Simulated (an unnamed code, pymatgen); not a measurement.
## What cell gives these lines?

Radiation: Cu Kα (mean) X-rays, λ = 1.54184 Å. One phase. It contains Sn, As and Ga. Its calculated density is 4.94 g/cm³.

The pattern is calculated, not measured: kinematic powder X-ray diffraction, neutral independent atoms without anomalous dispersion, Lorentz-polarisation factor of an unpolarised beam without monochromator (pymatgen; no thermal factor). The library's third form-factor coefficient of Sn was corrected from 2.118 to 2.78. Listed are lines of intensity 2 or more between 5° and 45°.

```
2θ (°)      I
25.270  100.0
26.547    3.5
33.404    5.5
41.508   24.4
42.029   49.2
44.827    2.2
```

**Task.** Index the lines, give the cell and say what the absences tell of the space group.

The lines index on tetragonal axes, where 1/d² = (h² + k²)/a² + l²/c². Least squares over the listed lines gives 1/a² = 0.026411 and 1/c² = 0.006921 Å⁻².

```
2θ (°)  1/d² obs  hkl  1/d² calc
25.270   0.08051  112    0.08051
26.547   0.08870  103    0.08870
33.404   0.13897  211    0.13897
41.508   0.21128  220    0.21128
42.029   0.21638  204    0.21638
44.827   0.24462  301    0.24462
```

Cell: a = 6.1533 Å, c = 12.0203 Å; volume 455.1 Å³.

All indices obey h+k+l=2n, so the lattice is body-centred (I). Further conditions: hhl: 2h+l=4n (conditions on zones mark glide planes, those on rows screw axes). Absences alone leave I4_1md and I-42d; intensities must choose among them. The listed lines don't settle it: they also obey conditions that the true group lacks (for one, hk0: k=2n), since the lines that break them are weak, overlapped or out of range. Groups such as I4_1/amd and I4_1/a, each with conditions of its own, can't be excluded from this list.

The cell's mass is ρV/1.6605 = 1353 u, which 4 × GaSnAs2 (338.28 u each) matches.

Structure used (GaSnAs2, I-42d (no. 122)):

| site | atom | x | y | z |
| --- | --- | --- | --- | --- |
| 4b | Sn | 1/2 | 0 | 1/4 |
| 8d | As | 1/4 | 0.7158 | 3/8 |
| 4a | Ga | 0 | 1/2 | 1/4 |

A made-up structure: cell and coordinates come from a PBE relaxation of a made-up starting structure.

Run times and hardware (GaSnAs2), all on 4 threads of Arm Neoverse V1, shared host:

| program | run | level | atoms | k-mesh | cutoff | wall time |
| --- | --- | --- | --- | --- | --- | --- |
| pymatgen | X-ray powder pattern | – | – | – | – | 1.9 s |
| unnamed code | cell relaxation | PBE | 8 | 7×7×7 | 420 eV | 1.8 min |

[Logs are printed without paths, hosts, clocks, repeated set-up lines and the standing remarks that a program may print on its own settings, such as how far it seeks lower states.]

[A formula made up here can match a known compound.]
